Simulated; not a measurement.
# Phonons of Zn-Pt-Pt-Zn stack of (111) layers, part 2 of 3

Question: is the lattice of Zn-Pt-Pt-Zn stack of (111) layers stable, and if so, what are its coupling constant and resistivity?

DFT LDA, scalar-relativistic, plane waves, PAW; PAW set soft_1.

So far: Set-up; Rough relaxation; Relaxing cell and atoms.

## (4) Relaxing tightly for phonons

Phonons are second derivatives about the minimum, so the remaining forces must be small: the thresholds are tightened.

File input.yaml:

```yaml
crystal:
  lattice:
    - [2.6840357709, 0.0, 0.0]
    - [-1.3420178855, 2.3244431623, 0.0]
    - [0.0, 0.0, 37.3792790878]
  atoms:
    - { symbol: Zn, position: [0.0, 0.0, 0.1487100228] }
    - { symbol: Pt, position: [0.3333333333, 0.6666666667, 0.2057874651] }
    - { symbol: Pt, position: [0.6666666667, 0.3333333333, 0.2701350362] }
    - { symbol: Zn, position: [0.0, 0.0, 0.3272124785] }
  periodic: [true, true, false]
kpoints:
  mp_grid: { grid: [12, 12, 1] }
hamiltonian:
  xc: lda
  pseudopotentials: { kind: paw, paw: { folder: soft_1 }, xc_functional: pbe }
scf:
  occupations: { method: methfessel_paxton, width: 0.2 }
output:
  forces: true
  stress: true
  eigenvalues: true
relax:
  adjacent_minimum: "off"
  f_tol: 0.001
  max_steps: 60
  cell: { stress_2d_tol: 0.002 }
```

On the command line:

```console
dft run input.yaml --threads 4 --pin off --max-ram 12288MiB --backend cpu --events-out ev --progress --plain --runs-dir out
```

Numbers of over 12 decimals in the logs are rounded to 6 here.

Output:

```text
[the first part of the log is left out]
  E_ewald      = 166374.976727
  E_core_change = 4.042103  (= ΣΔE_core)
  E_smearing   = -0.001116  (= −TS)
  E_closure    = -0.000000  (closes the sum)
  Σ components = -30985.095345   (vs F -30985.095345, Δ=0.00e0)
--- Forces (eV/Å), atoms counted from 1 ---
  atom   1  Zn     0.00000000    -0.00000000    -0.00001965
  atom   2  Pt     0.00000000    -0.00000000    -0.00002153
  atom   3  Pt    -0.00000000     0.00000000     0.00002153
  atom   4  Zn    -0.00000000     0.00000000     0.00001965
[...]
--- Band table (eV; the first three rows and the last of 19) ---
[...]
° read free of the cell's end (the report's vacuum.weakly_bound_levels)
--- Relaxed structure (5 steps of the walk, 5 accepted, 1 SCFs on fresh bases) ---
[...]
cell:  # Å, volume = 233.0008 Å³
    - [2.682860, 2.8854808597119737e-11, 0]
    - [-1.341430, 2.323424, 0]
    - [0, 0, 37.3792790878]
  atoms:
    - { symbol: Zn, position: [0, 0, 0.148626] }
    - { symbol: Pt, position: [0.333333, 0.666667, 0.205757] }
    - { symbol: Pt, position: [0.666667, 0.333333, 0.270165] }
    - { symbol: Zn, position: [0, 0, 0.327297] }
[key lines of the parts left out:]
P = ½ c Tr σ = 0.0010 N/m
```

Run time: 19 s. Hardware: 4 threads of Arm Neoverse V1, shared host; peak memory 0.63 GiB; 73 s of CPU time.

Little changed from the start: no atom moved by 0.005 Å and no cell edge by 0.1 %.

## (5) Lattice stability: q 2×2×1, k 8×8×1

Couplings are defined for a stable lattice alone, so phonons come first.

File input.yaml:

```yaml
crystal:
  lattice:
    - [2.6828595024, 0.0, 0.0]
    - [-1.3414297512, 2.3234244839, 0.0]
    - [0.0, 0.0, 37.3792790878]
  atoms:
    - { symbol: Zn, position: [0.0, 0.0, 0.1486257034] }
    - { symbol: Pt, position: [0.3333333333, 0.6666666667, 0.2057570116] }
    - { symbol: Pt, position: [0.6666666667, 0.3333333333, 0.2701654897] }
    - { symbol: Zn, position: [0.0, 0.0, 0.3272967979] }
  periodic: [true, true, false]
kpoints:
  mp_grid: { grid: [8, 8, 1] }
hamiltonian:
  xc: lda
  pseudopotentials: { kind: paw, paw: { folder: soft_1 }, xc_functional: pbe }
scf:
  occupations: { method: methfessel_paxton, width: 0.2 }
output:
  eigenvalues: true
phonons:
  method: dfpt
  qmesh: [2, 2, 1]
  temperatures: { t_max: 1000, t_step: 50 }
  qpath:
    path:
      - [0.0, 0.0, 0.0]
      - [0.5, 0.0, 0.0]
      - [0.33333333, 0.33333333, 0.0]
      - [0.0, 0.0, 0.0]
    npoints: 10
```

Output:

```text
Warning: crystal.symmetry: narrowed to the stabiliser of the run's FFT grids — unitary ops 12 → 6. A phonons.method: dfpt run fills in the rows of the dynamical matrix that it does not solve by its symmetry operations, which is exact only for operations that map its FFT grids onto themselves: filled in by any other, the frequencies could depend on the order in which like atoms are typed, or, by more than the grids' own error, on where the crystal sits among the grids' points. Excluded: 6 operations. The run can therefore solve more perturbations, solve them on more k-points, or both, and cost more. [rest of the remark cut]
[...]
Crystal: 4 atoms, lattice volume = 233.001 Å³
Basis set: ecut = 420 eV, 4631 PW (Γ), exchange–correlation on 36×36×500 points (8 copies of the dense FFT grid, shifted against one another)
Bands: 36, of which v1, the nominal top of the filled ones, is band 30 counted from 1 (29 counted from 0)
Symmetry: 12 space group operations
k-points: 10 of 64 (irreducible under 6 space group operations, time reversal used)
[...]
SCF iter   1: F=—  HF=-30986.111551 eV  |F-HF|=—  |Δ(HF+E_count)|=         —  Δρ=3.76e-2  dr2=3.08e0  ethr=3.10e-3  ⟨swp⟩=19.6  Hψ=3329  notcnv=0
[...]
SCF iter  12: F=-30985.057380 eV  HF=-30985.057380 eV  |F-HF|=2.91e-11  |Δ(HF+E_count)|=   1.75e-9  S|Δr|=    0.00e0  Δρ=4.04e-8  dr2=5.33e-12  ethr=1.00e-12  ⟨swp⟩=22.7  Hψ=4261  notcnv=0
SCF 1 converged in 12 iterations: F = -30985.057380 eV  dr2 = 5.33e-12
[...]
phonons: the bands overlap, so this run is a metal and interpolates without the dipole-dipole term. If the crystal is really an insulator or semiconductor, its LO-TO splitting is missing
NSCF: frozen V_eff on 10 k-points
WARN: eigensolver did not converge (k=0): 1 band(s) unlocked after 2 eigensolves, warm-restarted (20 sweeps on the last) at ethr=2.78e-12 eV (storage-precision floor; scheduled 1.00e-12 eV) (lowest unlocked band 35, counted from 0; max residual 4.57e-5 eV among the unlocked bands, 4.57e-5 eV over every band; other slots of this pass that fall short are told together in one closing line; warning suppressed until the next SCF loop or pass starts)
WARN: eigensolver did not converge in 6 slots of this pass, the one above among them; of largest residual over every band (k=1): 1 band(s) unlocked (lowest unlocked band 35, counted from 0; max residual 1.20e-4 eV among the unlocked bands, 1.20e-4 eV over every band); of lowest unlocked band (k=0): band 35
[...]
DFPT response loops at q = (0, 0, 0) (fractional): preconditioner auto → none (partly filled bands, converged f_vac=0.719); β = 0.50; Broyden in place of MSR1
[...]
SCF converged after 12 iterations
Stability not checked: this state was not tested for a lower state beside it, because cold or Methfessel-Paxton smearing, or corrected tetrahedra, fill the levels in a way that the test cannot read (fill_not_monotonic; see scf.lower_state_search)
Free energy (F): -30985.057380 eV
[...]
Internal energy: -30985.063305 eV  (E = F + TS)
E sigma→0 (E₀):  -30985.058861 eV
Entropy (-TS):   0.005925 eV (1.481 meV/atom)
Fermi energy:    -4.882991 eV
[...]
--- Band table (eV; the first three rows and the last of 10) ---
  k-point 0: bands = [... 26 lower, -8.4807, -7.1490, -6.2925, -6.2925, -5.9645, -5.5750, -5.5750, -0.9168 (-0.9174°), ... 2 higher]
  k-point 1: bands = [... 26 lower, -8.0319, -7.3268, -6.8335, -6.4834, -5.9866, -5.6014, -4.0370, -0.5757 (-0.5760°), ... 2 higher]
  k-point 2: bands = [... 26 lower, -7.1894, -6.8625, -6.5702, -6.5148, -5.7006, -5.0067, -2.1376, 0.3797 (0.3796°), ... 2 higher]
  k-point 9: bands = [... 26 lower, -6.6910, -6.4908, -3.4355, -3.1367, -2.7369, -2.6857, -0.2605, 0.0855, ... 2 higher]
  ° read free of the cell's end (the report's vacuum.weakly_bound_levels)
--- Phonons (Γ-DFPT): 8 representative perturbations + reference (Σ response iterations 42) ---
  ASR residual: 7.667e-5 → 0.000e0 eV/Å²; symmetrization residual: 1.961e-5 eV/Å²
  The last average, over the group as it would stand without the narrowing to the FFT grids, took up to 1.978e-5 eV/Å² of the zone centre's force constants
  ASR residual per site (eV/Å²): 2.42e-5 7.67e-5 6.50e-5 6.14e-5
  Γ frequencies (cm⁻¹): 0.00 0.00 0.00 33.98 33.98 73.46 73.46 75.50 75.50 97.40 171.91 176.67
--- Phonons (arbitrary-q DFPT): 2 irreducible q on the 2×2×1 mesh ---
  q = [0.0000, 0.0000, 0.0000] (star 1, of the zone-centre solve; hermiticity 4.08e-6, symmetrization 3.04e-13, taken by the last average 2.06e-6): -0.00 0.00 0.00 33.98 33.98 73.46 73.46 75.50 75.50 97.40 171.91 176.67
  q = [0.0000, -0.5000, 0.0000] (star 3, 12 solved perturbations on 21 of 64 k-point pairs; hermiticity 1.94e-6, symmetrization 2.32e-9, taken by the last average 7.04e-7): 67.72 84.43 105.10 109.11 125.72 128.18 131.61 134.93 173.49 174.95 212.01 213.91
  sum rule: each row above includes the acoustic sum rule's correction from the zone centre's row sums; it moved no ω² by more than (0.51 cm⁻¹)²
  mesh force constants: q→R imaginary residual 1.08e-17; ASR residual 7.667e-5 → 0.000e0 eV/Å²; symmetrization residual 2.132e-14 eV/Å²
  interpolated dispersion: 31 rows × 12 modes
  density of states and harmonic sums: on the 26×26×1 q-mesh, interpolated from the force constants of a 2×2×1 supercell (no non-analytic term)
  largest difference from the sums on the solved wave vectors: F 9.35e-2 eV, S 1.44e-4 and C_V 5.05e-5 eV/K
  zero-point energy: 0.093251 eV/cell   skipped modes (ω ≤ 0): 16, of them read as no rigid motion or as one in doubt: 13 (1.598e-1 modes/cell left out, lowest -18.90 cm⁻¹)   left out of the sums: 1.37e-2 of the cell's modes: C_V's classical limit lies that fraction below 3 k_B per atom; for a crystal, a wire or a layer, F and S can be off by more, and a phonons.interpolated_qmesh denser along its periods is the remedy for the sampling
```

Run time: 2.2 min. Hardware: 4 threads; peak memory 0.96 GiB.

Reading the cycles: dr2 is the Hartree energy of the density residual (eV), the measure of convergence; HF is the Harris–Foulkes estimate of the energy, which meets the free energy F at convergence.

Numbers from this step:

```
share of imaginary modes in the plain interpolation between solved wavevectors : 0.0113
highest frequency, solved or plainly interpolated                              : 213.9 cm⁻¹
```

Solved on the 2×2×1 mesh alone; all other wavevectors are interpolated. Phonon branches along the path, in cm⁻¹:

| point | branch 1 | branch 2 | branch 3 | branch 4 | branch 9 | branch 10 | branch 11 | branch 12 |
| --- | --- | --- | --- | --- | --- | --- | --- | --- |
| Γ | 0 | 0 | 0 | 34 | 76 | 97 | 172 | 177 |
| halfway | 25 | 78 | 82 | 83 | 147 | 155 | 165 | 170 |
| M | 68 | 84 | 105 | 109 | 174 | 175 | 212 | 214 |
| halfway | 66 | 79 | 120 | 121 | 169 | 171 | 206 | 207 |
| K | 72 | 72 | 120 | 122 | 186 | 186 | 186 | 191 |
| halfway | 29 | 80 | 97 | 97 | 150 | 160 | 168 | 175 |
| Γ | 0 | 0 | 0 | 34 | 76 | 97 | 172 | 177 |

The modes has structure finer than the step of the table below, so its rows give means over 10 cm⁻¹, whole bins alone (the curve runs from -28.9 to 230 cm⁻¹). Peaks (cm⁻¹: height): Pt -17.5: 0.0109, 65.4: 0.0364, 80.1: 0.0824, 125.7: 0.0556, 168.0: 0.0544, 197.3: 0.0565; Zn 80.1: 0.0653, 127.3: 0.0987, 168.0: 0.107.

Phonopy on the run's constants, 21x21x1 mesh, Gaussian sigma 2.0 cm⁻¹. The modes by wavenumber; means over each step; values in 1/cm⁻¹/cell:

| wavenumber (cm⁻¹) | Pt | Zn |
| --- | --- | --- |
| -20 | 0.00590 | 0.00259 |
| -10 | 0.00332 | 0.00140 |
| 0 | 0.00225 | 9.0e-4 |
| 10 | 0.00214 | 8.6e-4 |
| 20 | 0.00526 | 0.00204 |
| 30 | 0.00915 | 0.00346 |
| 40 | 0.0117 | 0.00455 |
| 50 | 0.0171 | 0.00664 |
| 60 | 0.0270 | 0.00999 |
| 70 | 0.0228 | 0.0139 |
| 80 | 0.0636 | 0.0518 |
| 90 | 0.0222 | 0.0283 |
| 100 | 0.0230 | 0.0405 |
| 110 | 0.0268 | 0.0523 |
| 120 | 0.0403 | 0.0744 |
| 130 | 0.0402 | 0.0895 |
| 140 | 0.0346 | 0.0454 |
| 150 | 0.0277 | 0.0150 |
| 160 | 0.0355 | 0.0510 |
| 170 | 0.0470 | 0.0864 |
| 180 | 0.0226 | 0.00925 |
| 190 | 0.0284 | 0.00313 |
| 200 | 0.0500 | 0.00415 |
| 210 | 0.0304 | 0.00225 |
| 220 | 9.8e-4 | 6.6e-5 |

No LO-TO term; unit eigenvectors of the mass-weighted matrix. The modes at Γ (shares of kinetic energy by element, %):

| mode | frequency (cm⁻¹) | symmetry | Zn % | Pt % |
| --- | --- | --- | --- | --- |
| 1 | 0.0 | unnamed | 25 | 75 |
| 2 | 0.0 | unnamed | 25 | 75 |
| 3 | 0.0 | unnamed | 25 | 75 |
| 4 | 34.0 | Eg | 33 | 67 |
| 5 | 34.0 | Eg | 33 | 67 |
| 6 | 73.5 | Eu | 75 | 25 |
| 7 | 73.5 | Eu | 75 | 25 |
| 8 | 75.5 | Eg | 67 | 33 |
| 9 | 75.5 | Eg | 67 | 33 |
| 10 | 97.4 | A1g | 46 | 54 |
| 11 | 171.9 | A2u | 75 | 25 |
| 12 | 176.7 | A1g | 54 | 46 |

Displacements in mode 4 (34.0 cm⁻¹), the largest set to 1:
```
Zn1 -1.00 -0.98  0.00
Pt2 -0.82 -0.81  0.00
Pt3  0.82  0.81  0.00
Zn4  1.00  0.98  0.00
```

Displacements in mode 6 (73.5 cm⁻¹), the largest set to 1:
```
Zn1 -0.33  1.00  0.00
Pt2  0.11 -0.34  0.00
Pt3  0.11 -0.34  0.00
Zn4 -0.33  1.00  0.00
```

Among the solved wavevectors the lowest mode, translations apart, is 34 cm⁻¹, so these are real on this k mesh.

## (6) Coupling and resistivity: q 2×2×1, k 8×8×1, scattering 12×12×1

A first run on coarse meshes.

Changes to input.yaml since step 5:

```diff
@@ -31 +31,6 @@
     npoints: 10
+  electrical_resistivity:
+    mesh: [12, 12, 1]
+    temperatures: [20.0, 50.0, 77.0, 100.0, 150.0, 200.0, 300.0, 400.0, 600.0, 800.0]
+  superconductivity: { mesh: [12, 12, 1], eliashberg_equations: false }
+  electron_occupations: "off"
```

Output:

```text
[the first part of the log is left out]
  E_hartree    = 175258.617783
  E_xc         = -619.616921
  E_vxc        = -648.152894  (∫ρ·V_xc dr)
  E_paw        = -22061.875079  (= ΣΔE_a)
  E_vpaw       = -1488.826549  (= ΣTr[D̂ρ^β])
  E_aug_tail   = 0.001637  (compensation charges beyond the density's cutoff)
  E_ewald      = 166374.976745
  E_core_change = 4.042103  (= ΣΔE_core)
  E_smearing   = 0.005925  (= −TS)
  E_closure    = 0.000000  (closes the sum)
  Σ components = -30985.057380   (vs F -30985.057380, Δ=0.00e0)
--- Band table (eV; the first three rows and the last of 10) ---
  k-point 0: bands = ["-103.6199", "-103.6096", "-57.7043", "-57.5246", "-57.4628", "-57.4628", "-57.4434", "-57.4434", "-15.3250", "-14.3798", "-13.3504", "-13.1883", "-12.4073", "-12.4073", "-12.4070", "-12.4070", "-11.9310", "-11.9310", "-11.9278", "-11.9278", "-11.4515", "-11.3558", "-9.2802", "-8.6248", "-8.6248", "-8.4807", "-8.4807", "-7.1490", "-6.2925", "-6.2925", "-5.9645", "-5.5750", "-5.5750", "-0.9168 (-0.9174°)", "-0.5246", "0.4571"]
  k-point 1: bands = ["-103.6143", "-103.6048", "-57.6897", "-57.5506", "-57.5201", "-57.5098", "-57.4829", "-57.4610", "-14.7758", "-13.9155", "-13.0763", "-12.9211", "-12.4618", "-12.4567", "-12.3059", "-12.3052", "-12.0406", "-12.0370", "-11.9490", "-11.9457", "-11.2268", "-11.1857", "-9.3099", "-8.9576", "-8.7777", "-8.1549", "-8.0319", "-7.3268", "-6.8335", "-6.4834", "-5.9866", "-5.6014", "-4.0370", "-0.5757 (-0.5760°)", "-0.0434", "0.8502"]
  k-point 2: bands = ["-103.6007", "-103.5931", "-57.7308", "-57.7184", "-57.6337", "-57.5307", "-57.5083", "-57.5038", "-13.5042", "-13.0813", "-12.8126", "-12.6525", "-12.4106", "-12.4024", "-12.1240", "-12.0593", "-12.0569", "-12.0126", "-11.9870", "-11.9848", "-10.8616", "-10.7712", "-9.6633", "-9.0942", "-8.4581", "-7.8184", "-7.1894", "-6.8625", "-6.5702", "-6.5148", "-5.7006", "-5.0067", "-2.1376", "0.3797 (0.3796°)", "1.3312", "2.0249"]
  k-point 9: bands = ["-103.5760", "-103.5746", "-57.8948", "-57.8742", "-57.7583", "-57.7319", "-57.5424", "-57.5189", "-12.6944", "-12.6788", "-12.6521", "-12.6111", "-12.3417", "-12.3078", "-12.2477", "-12.2239", "-12.1632", "-12.1627", "-10.3648", "-10.1766", "-10.0449", "-9.1521", "-9.0976", "-8.6710", "-8.4301", "-7.2887", "-6.6910", "-6.4908", "-3.4355", "-3.1367", "-2.7369", "-2.6857", "-0.2605", "0.0855", "0.4761", "0.6337"]
  ° read free of the cell's end (the report's vacuum.weakly_bound_levels)
--- Phonons (Γ-DFPT): 8 representative perturbations + reference (Σ response iterations 40) ---
  ASR residual: 4.174e-5 → 0.000e0 eV/Å²; symmetrization residual: 3.083e-7 eV/Å²
  The last average, over the group as it would stand without the narrowing to the FFT grids, took up to 2.439e-8 eV/Å² of the zone centre's force constants
  ASR residual per site (eV/Å²): 2.76e-5 4.17e-5 4.17e-5 2.76e-5
  Γ frequencies (cm⁻¹): 0.00 0.00 0.00 33.98 33.98 73.46 73.46 75.50 75.50 97.40 171.91 176.67
--- Phonons (arbitrary-q DFPT): 2 irreducible q on the 2×2×1 mesh ---
  q = [0.0000, 0.0000, 0.0000] (star 1, of the zone-centre solve; hermiticity 6.41e-8, symmetrization 3.04e-13, taken by the last average 2.54e-9): -0.00 0.00 0.00 33.98 33.98 73.46 73.46 75.50 75.50 97.40 171.91 176.67
  q = [0.0000, -0.5000, 0.0000] (star 3, 12 solved perturbations on 21 of 64 k-point pairs; hermiticity 8.77e-9, symmetrization 9.36e-11, taken by the last average 1.43e-9): 67.72 84.43 105.10 109.11 125.72 128.18 131.61 134.93 173.49 174.95 212.01 213.91
  sum rule: each row above includes the acoustic sum rule's correction from the zone centre's row sums; it moved no ω² by more than (0.34 cm⁻¹)²
  mesh force constants: q→R imaginary residual 1.08e-17; ASR residual 4.174e-5 → 0.000e0 eV/Å²; symmetrization residual 2.132e-14 eV/Å²
  interpolated dispersion: 31 rows × 12 modes
  density of states and harmonic sums: on the 26×26×1 q-mesh, interpolated from the force constants of a 2×2×1 supercell (no non-analytic term)
  largest difference from the sums on the solved wave vectors: F 9.35e-2 eV, S 1.44e-4 and C_V 5.05e-5 eV/K
  zero-point energy: 0.093251 eV/cell   skipped modes (ω ≤ 0): 16, of them read as no rigid motion or as one in doubt: 13 (1.598e-1 modes/cell left out, lowest -18.90 cm⁻¹)   left out of the sums: 1.37e-2 of the cell's modes: C_V's classical limit lies that fraction below 3 k_B per atom; for a crystal, a wire or a layer, F and S can be off by more, and a phonons.interpolated_qmesh denser along its periods is the remedy for the sampling
Error: electrical resistivity: the mode of lowest frequency at the wavevector [0.0833, 0.0833, 0.0000] is imaginary, -18.22 cm⁻¹ (written negative): every mode at the wavevectors of the force constants' own supercell is real, and this one is interpolated between them; take force constants of more repeats (phonons.supercell, under dfpt phonons.qmesh), or, with a block electrical_resistivity or superconductivity, name a file of force constants under which the crystal is stable (phonons.electron_phonon_force_constants)
The harmonic force constants that this run solved are whole in <dir>
```

Run time: 2.2 min. Hardware: 4 threads; peak memory 0.98 GiB.

The run ended with an error.

The program's message: “electrical resistivity: the mode of lowest frequency at the wavevector [0.0833, 0.0833, 0.0000] is imaginary, -18.22 cm⁻¹ (written negative): every mode at the wavevectors of the force constants' own …”

The run stops because a mode is imaginary on the scattering mesh, where no scattering rate is defined; denser k meshes, other smearings and, between solved wavevectors, finer q meshes show whether the instability is real.

(Continued in part 3 of 3.)

[Logs are printed without paths, hosts, clocks, repeated set-up lines and the standing remarks that a program may print on its own settings, such as how far it seeks lower states.]

[Hosts, paths, dates, database ids (printed as entryN), source tags and the programs' standing remarks are cut or masked in the printed files.]
